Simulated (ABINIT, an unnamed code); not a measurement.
## AlGaAs2 (zincblende [001] superlattice) (P-4m2): one start, several treatments of the self-energy

Wanted: the gap of AlGaAs2 (zincblende [001] superlattice) (P-4m2) under several approximations, with cost.

Main program and level: ABINIT 10.8.3; PBEsol and many-body steps on it, plane waves.

The structure was built from a prototype and need not be the compound's stable phase.

## (1) The starting structure

Symmetry: P-4m2, No. 115, tetragonal system. Conventional cell: a = 4.012 Å, b = 4.012 Å, c = 11.308 Å, α = 90.00°, β = 90.00°, γ = 90.00°. Nearest to Ga lie 4 As at 2.45 Å. Nearest to As lie 4 Ga at 2.45 Å. As has 2 Al at 2.45 Å and 2 Ga at 2.45 Å nearest. Nearest to Al lie 4 As at 2.45 to 2.46 Å. Nearest to As lie 4 Al at 2.46 Å. It derives from GaAs. Farther neighbours are not listed.

The structure was relaxed with PBEsol. The structure type comes from a generator and need not be one that this composition takes. The runs that relaxed it are not among those shown.

## (2) Empty states on the mesh, 4×4×1 mesh, 396 bands

This step: ABINIT 10.8.3; DFT, PBEsol, plane waves, norm-conserving pseudopotentials.

The sums over transitions need many empty states on a uniform mesh; this step solves for them.

run.abi

```
acell 3*1.0 Angstrom
rprim 
  4.012070640132 0.000000000000 0.000000000000
  0.000000000000 4.012070640132 0.000000000000
  0.000000000000 0.000000000000 11.307870973057
ntypat 3
znucl 31 33 13
natom 8
typat 1 2 1 2 3 2 3 2
xred 
  0.000000000000 0.000000000000 0.062888263453
  0.500000000000 0.000000000000 0.187500000000
  0.500000000000 0.500000000000 0.312111736547
  0.000000000000 0.500000000000 0.437186699053
  0.000000000000 0.000000000000 0.562163356889
  0.500000000000 0.000000000000 0.687500000000
  0.500000000000 0.500000000000 0.812836643111
  0.000000000000 0.500000000000 0.937813300947
pp_dirpath "pseudos"
pseudos "Ga.upf, As.upf, Al.upf"
ecut 45
ngkpt 4 4 1
nshiftk 1
shiftk 0 0 0
kptopt 1
chksymbreak 0
iscf -2
irdden 1
istwfk *1
nband 396
nbdbuf 36
tolwfr 1e-09
nstep 60
prtvol 0
indata_prefix "in"
outdata_prefix "out"
tmpdata_prefix "tmp"
```

The run is started by

```sh
$ OMP_NUM_THREADS=1 mpirun -n 4 abinit run.abi > log
```

Numbers of over 12 decimals in the logs are rounded to 6 here.

The program printed:

```text
.Version 10.8.3 of ABINIT. v10.8.2 released Aug 2026.

 Symmetries : space group P-4 m 2 (#115); Bravais tP (primitive tetrag.)
[... echo of the input left out ...]
== DATASET  1 ==================================================================
-   mpi_nproc: 4, omp_nthreads: 1 (-1 if OMP is not activated)

--- !DatasetInfo
iteration_state: {dtset: 1, }
dimensions: {natom: 8, nkpt: 6, mband: 396, nsppol: 1, nspinor: 1, nspden: 1, mpw: 17765, }
cutoff_energies: {ecut:  45.0, pawecutdg:  -1.0, }
[...]
2.96443    2.96904    2.97077    2.97853    2.97853    2.98166    2.98532    2.98965
   2.98966    2.99303    2.99304    2.99980    2.99980    3.00775    3.03249    3.03585
   3.04796    3.04857    3.07531    3.07996
 prteigrs : prtvol=0 or 1, do not print more k-points.

== END DATASET(S) ==============================================================
================================================================================

 -outvars: echo values of variables after computation  --------
            nband         396
             nkpt           6
          spgroup         115
 [... the other variables as echoed above ...]

 Calculation completed.
```

The job ended after 15 min (4 MPI ranks of AMD EPYC 9R45, shared host; peak memory 1.2 GiB; 59 min of CPU time).

This step gave:

- gap: 1.055 eV
- k of the valence top: 0, 0, 0
- k of the conduction bottom: 0, 0, 0
- least direct gap: 1.055 eV
- k points computed: 6
- lowest point of the top converged band, above the valence top: 69.9629 eV

On this mesh the gap is 1.055 eV.

The density comes from a self-consistent run that is not shown.

## (3) Screening, 4×4×1 mesh, 188 bands, screening to 141.5 eV

The RPA dielectric matrix is built and inverted for each q.

This step: RPA screening on PBEsol, plane waves, norm-conserving pseudopotentials.

run.abi, as its differences from that of step 2:

```diff
@@ -26,10 +26,11 @@
 chksymbreak 0
-iscf -2
-irdden 1
 istwfk *1
-nband 396
-nbdbuf 36
-tolwfr 1e-09
-nstep 60
-prtvol 0
+occopt 1
+irdwfk 1
+optdriver 3
+nband 188
+ecuteps 5.2
+inclvkb 2
+awtr 1
+symchi 1
 indata_prefix "in"
```

The program printed:

```text
.Version 10.8.3 of ABINIT. v10.8.2 released Aug 2026.

 Symmetries : space group P-4 m 2 (#115); Bravais tP (primitive tetrag.)
[... echo of the input left out ...]
== DATASET  1 ==================================================================
-   mpi_nproc: 4, omp_nthreads: 1 (-1 if OMP is not activated)

--- !DatasetInfo
iteration_state: {dtset: 1, }
dimensions: {natom: 8, nkpt: 6, mband: 188, nsppol: 1, nspinor: 1, nspden: 1, mpw: 17765, }
cutoff_energies: {ecut:  45.0, pawecutdg:  -1.0, }
electrons: {nelect:   1.40000000E+02, charge:   0.00000000E+00, occopt:   1.00000000E+00, tsmear:   1.00000000E-02, }

 SCREENING: Calculation of the susceptibility and dielectric matrices

 Based on a program developped by R.W. Godby, V. Olevano, G. Onida, and L. Reining.
 Incorporated in ABINIT by V. Olevano, G.-M. Rignanese, and M. Torrent.
.Using double precision arithmetic ; gwpc =  8

[... cell and pseudopotentials left out ...]
--------------------------------------------------------------------------------

 ==== K-mesh for the wavefunctions ====
 Number of points in the irreducible wedge :     6
[... list of points left out ...]
 Together with  8 symmetry operations and time-reversal symmetry
 yields    16 points in the full Brillouin Zone.

 ==== Q-mesh for the screening function ====
 Number of points in the irreducible wedge :     6
[... list of points left out ...]
 Together with  8 symmetry operations and time-reversal symmetry
 yields    16 points in the full Brillouin Zone.

 setmesh: FFT mesh size selected  =    36x   36x   96
          total number of points  =       124416

 vcoul_init : cutoff-mode = AUXILIARY_FUNCTION
 q-points for optical limit:   1
     1)      0.000010    0.000020    0.000030

- screening: taking advantage of time-reversal symmetry
- Maximum band index for partially occupied states nbvw = 70
- Remaining bands to be divided among processors   nbcw = 118
- Number of bands treated by each node ~29

 Number of electrons calculated from density =  140.0000; Expected =  140.0000
 average of density, n =  0.113976
 r_s =    1.2795
 omega_plasma =   32.5658 [eV]

 calculating chi0 at frequencies [eV] :
  1    0.000000E+00    0.000000E+00
  2    0.000000E+00    3.256584E+01

--------------------------------------------------------------------------------
  q-point number  1        q = ( 0.000000, 0.000000, 0.000000) [r.l.u.]
--------------------------------------------------------------------------------
[... chi0 elements left out ...]
 For q-point:  0.000010 0.000020 0.000030
  dielectric constant =  24.1987
  dielectric constant without local fields =  26.2099

  Average fulfillment of the sum rule on Im[epsilon] for q-point    1 :     25.32  [%]
[... wings left out ...]
  q-point number  2        q = ( 0.250000, 0.000000, 0.000000) [r.l.u.]
--------------------------------------------------------------------------------
[... chi0 elements left out ...]
  Average fulfillment of the sum rule on Im[epsilon] for q-point    2 :     26.25  [%]

 [... 4 further q-points ...]
```

The job ended after 6.4 min (4 MPI ranks; peak memory 6.2 GiB).

Numbers from this step:

```yaml
eps_infinity_with_local_fields_on_this_mesh_along_the_program_s_q_direction: 24.20
the_same_without_local_fields: 26.21
plasma_frequency: 32.57 eV
plane_waves_in_the_screening_matrix: 689
```

Local fields lower ε∞ by 8 %. On a Γ-centred mesh this coarse the value itself is usually too large, while a short band sum pulls it down.

## (4) G0W0, Godby-Needs plasmon pole

The self-energy is evaluated for the states that the input lists, and the levels follow from it, in one-shot runs by the linearised quasiparticle equation.

This step: G0W0 on PBEsol, plane waves, norm-conserving pseudopotentials.

run.abi, as its differences from that of step 3:

```diff
@@ -29,8 +29,15 @@
 irdwfk 1
-optdriver 3
+optdriver 4
 nband 188
+gwcalctyp 0
+ecutsigx 45
+symsigma 1
+nkptgw 1
+kptgw 
+  0.0000000000 0.0000000000 0.0000000000
+bdgw 
+  69 72
 ecuteps 5.2
-inclvkb 2
-awtr 1
-symchi 1
+irdscr 1
+ppmodel 1
 indata_prefix "in"
```

The program printed:

```text
.Version 10.8.3 of ABINIT. v10.8.2 released Aug 2026.

 Symmetries : space group P-4 m 2 (#115); Bravais tP (primitive tetrag.)
[... echo of the input left out ...]
== DATASET  1 ==================================================================
-   mpi_nproc: 4, omp_nthreads: 1 (-1 if OMP is not activated)

--- !DatasetInfo
iteration_state: {dtset: 1, }
dimensions: {natom: 8, nkpt: 6, mband: 188, nsppol: 1, nspinor: 1, nspden: 1, mpw: 17765, }
cutoff_energies: {ecut:  45.0, pawecutdg:  -1.0, }
electrons: {nelect:   1.40000000E+02, charge:   0.00000000E+00, occopt:   1.00000000E+00, tsmear:   1.00000000E-02, }

 SIGMA: Calculation of the GW corrections

 Based on a program developped by R.W. Godby, V. Olevano, G. Onida, and L. Reining.
 Incorporated in ABINIT by V. Olevano, G.-M. Rignanese, and M. Torrent.
.Using double precision arithmetic ; gwpc =  8

[... cell and pseudopotentials left out ...]
--------------------------------------------------------------------------------

 ==== K-mesh for the wavefunctions ====
 Number of points in the irreducible wedge :     6
[... list of points left out ...]
 Together with  8 symmetry operations and time-reversal symmetry
 yields    16 points in the full Brillouin Zone.

 ==== Q-mesh for screening function ====
 Number of points in the irreducible wedge :     6
[... list of points left out ...]
 Together with  8 symmetry operations and time-reversal symmetry
 yields    16 points in the full Brillouin Zone.

 vcoul_init : cutoff-mode = AUXILIARY_FUNCTION
 q-points for optical limit:   1
     1)      0.000010    0.000020    0.000030
 setmesh: FFT mesh size selected  =    54x   54x  144
          total number of points  =       419904

 Number of electrons calculated from density =  140.0000; Expected =  140.0000
 average of density, n =  0.113976
 r_s =    1.2795
 omega_plasma =   32.5658 [eV]

 === KS Band Gaps ===
  >>>> For spin  1
   Minimum direct gap =   1.0545 [eV], located at k-point      :   0.0000  0.0000  0.0000
   Fundamental gap    =   1.0545 [eV], Top of valence bands at :   0.0000  0.0000  0.0000
                                       Bottom of conduction at :   0.0000  0.0000  0.0000
 SIGMA fundamental parameters:
 PLASMON POLE MODEL  1
 number of plane-waves for SigmaX                17765
 number of plane-waves for SigmaC and W            689
 number of plane-waves for wavefunctions         17765
 number of bands                                   188
 number of independent spin polarizations            1
 number of spinorial components                      1
 number of k-points in IBZ                           6
 number of q-points in IBZ                           6
 number of symmetry operations                       8
 number of k-points in BZ                           16
 number of q-points in BZ                           16
 number of frequencies for dSigma/dE                 9
 frequency step for dSigma/dE [eV]                0.25
 number of omega for Sigma on real axis              0
 max omega for Sigma on real axis  [eV]           0.00
 zcut for avoiding poles [eV]                     0.10

 EPSILON^-1 parameters (SCR file):
 dimension of the eps^-1 matrix on file            689
 dimension of the eps^-1 matrix used               689
 number of plane-waves for wavefunctions         17765
 number of bands                                   188
 number of q-points in IBZ                           6
 number of frequencies                               2
 number of real frequencies                          1
 number of imag frequencies                          1

 matrix elements of self-energy operator (all in [eV])

 Perturbative Calculation

--- !SelfEnergy_ee
iteration_state: {dtset: 1, }
kpoint     : [   0.000,    0.000,    0.000, ]
spin       : 1
KS_gap     :    1.055
QP_gap     :    1.726
Delta_QP_KS:    0.671
data: !SigmaeeData |
     Band     E0 <VxcDFT>   SigX SigC(E0)      Z dSigC/dE  Sig(E)    E-E0       E
       69   5.075 -13.777 -15.384   1.702   0.789  -0.268 -13.703   0.075   5.150
       70   5.075 -13.777 -15.384   1.702   0.789  -0.268 -13.703   0.075   5.150
       71   6.130 -13.319  -9.260  -3.122   0.796  -0.256 -12.573   0.746   6.876
       72   6.394  -9.397  -5.538  -3.482   0.803  -0.246  -9.094   0.303   6.697

== END DATASET(S) ==============================================================
================================================================================

 -outvars: echo values of variables after computation  --------
           etotal      0.0000000000E+00
            nband         188
             nkpt           6
          spgroup         115
 [... the other variables as echoed above ...]

 Calculation completed.
```

Elapsed: 27 s, on 4 MPI ranks; peak memory 3.4 GiB; 1.8 min of CPU time.

Numbers from this step:

```
G0W0 gap on the points computed              : 1.547 eV
starting gap on the mesh                     : 1.055 eV
k of the valence top                         : 0, 0, 0
k of the conduction bottom                   : 0, 0, 0
Z at the valence top                         : 0.789
Z at the conduction bottom                   : 0.803
least direct G0W0 gap on the computed points : 1.547 eV
```

The gap on the mesh goes from 1.05 eV to 1.55 eV, a correction of +0.49 eV.

## (5) G0W0, Hybertsen-Louie plasmon pole

run.abi, as its differences from that of step 4:

```diff
@@ -41,3 +41,3 @@
 irdscr 1
-ppmodel 1
+ppmodel 2
 indata_prefix "in"
```

The program printed:

```text
.Version 10.8.3 of ABINIT. v10.8.2 released Aug 2026.

 Symmetries : space group P-4 m 2 (#115); Bravais tP (primitive tetrag.)
[... echo of the input left out ...]
== DATASET  1 ==================================================================
-   mpi_nproc: 4, omp_nthreads: 1 (-1 if OMP is not activated)

--- !DatasetInfo
iteration_state: {dtset: 1, }
dimensions: {natom: 8, nkpt: 6, mband: 188, nsppol: 1, nspinor: 1, nspden: 1, mpw: 17765, }
cutoff_energies: {ecut:  45.0, pawecutdg:  -1.0, }
electrons: {nelect:   1.40000000E+02, charge:   0.00000000E+00, occopt:   1.00000000E+00, tsmear:   1.00000000E-02, }

 SIGMA: Calculation of the GW corrections

 Based on a program developped by R.W. Godby, V. Olevano, G. Onida, and L. Reining.
 Incorporated in ABINIT by V. Olevano, G.-M. Rignanese, and M. Torrent.
.Using double precision arithmetic ; gwpc =  8

[... cell and pseudopotentials left out ...]
--------------------------------------------------------------------------------

 ==== K-mesh for the wavefunctions ====
 Number of points in the irreducible wedge :     6
[... list of points left out ...]
 Together with  8 symmetry operations and time-reversal symmetry
 yields    16 points in the full Brillouin Zone.

 ==== Q-mesh for screening function ====
 Number of points in the irreducible wedge :     6
[... list of points left out ...]
 Together with  8 symmetry operations and time-reversal symmetry
 yields    16 points in the full Brillouin Zone.

 vcoul_init : cutoff-mode = AUXILIARY_FUNCTION
 q-points for optical limit:   1
     1)      0.000010    0.000020    0.000030
 setmesh: FFT mesh size selected  =    54x   54x  144
          total number of points  =       419904

 Number of electrons calculated from density =  140.0000; Expected =  140.0000
[...]
number of k-points in IBZ                           6
 number of q-points in IBZ                           6
 number of symmetry operations                       8
 number of k-points in BZ                           16
 number of q-points in BZ                           16
 number of frequencies for dSigma/dE                 9
 frequency step for dSigma/dE [eV]                0.25
 number of omega for Sigma on real axis              0
 max omega for Sigma on real axis  [eV]           0.00
 zcut for avoiding poles [eV]                     0.10

 EPSILON^-1 parameters (SCR file):
 dimension of the eps^-1 matrix on file            689
 dimension of the eps^-1 matrix used               689
 number of plane-waves for wavefunctions         17765
 number of bands                                   188
 number of q-points in IBZ                           6
 number of frequencies                               2
 number of real frequencies                          1
 number of imag frequencies                          1

 matrix elements of self-energy operator (all in [eV])

 Perturbative Calculation

--- !SelfEnergy_ee
iteration_state: {dtset: 1, }
kpoint     : [   0.000,    0.000,    0.000, ]
spin       : 1
KS_gap     :    1.055
QP_gap     :    1.658
Delta_QP_KS:    0.603
data: !SigmaeeData |
     Band     E0 <VxcDFT>   SigX SigC(E0)      Z dSigC/dE  Sig(E)    E-E0       E
       69   5.075 -13.777 -15.384   1.409   0.872  -0.147 -13.950  -0.173   4.902
       70   5.075 -13.777 -15.384   1.409   0.872  -0.147 -13.950  -0.173   4.902
       71   6.130 -13.319  -9.260  -3.567   0.875  -0.143 -12.888   0.430   6.560
       72   6.394  -9.397  -5.538  -3.880   0.879  -0.138  -9.415  -0.018   6.375

== END DATASET(S) ==============================================================
================================================================================

 -outvars: echo values of variables after computation  --------
           etotal      0.0000000000E+00
            nband         188
             nkpt           6
          spgroup         115
 [... the other variables as echoed above ...]

 Calculation completed.
```

The job ended after 23 s (4 MPI ranks; peak memory 3.4 GiB).

Numbers from this step:

- G0W0 gap on the points computed: 1.473 eV
- starting gap on the mesh: 1.055 eV
- k of the valence top: 0, 0, 0
- k of the conduction bottom: 0, 0, 0
- Z at the valence top: 0.872
- Z at the conduction bottom: 0.879
- least direct G0W0 gap on the computed points: 1.473 eV

Against G0W0 in ABINIT (4×4×1 mesh, 188 bands, screening to 141.5 eV, Godby-Needs plasmon pole), the gap moves by −0.074 eV.

[end of part 1 of 2]

[Paths, hosts, dates, memory and timing lines, banners, echoed tables and standing remarks are left out of the program output.]

[Logs are printed without paths, hosts, clocks, repeated set-up lines and the standing remarks that a program may print on its own settings, such as how far it seeks lower states.]

[Runs of the session that timed out or met a known fault of the program may be left out.]

[Hosts, paths, dates, database ids (printed as entryN), source tags and the programs' standing remarks are cut or masked in the printed files.]

[G0W0 gaps are taken among the corrected bands and points alone; a level outside them can change the order at an edge.]

[Where the unnamed code stands beside ABINIT at settings called matched, ABINIT's density can come from a denser mesh and the files from another edition; pairs whose starting gaps differed by over 0.03 eV were left out, so agreement reads better than it is.]
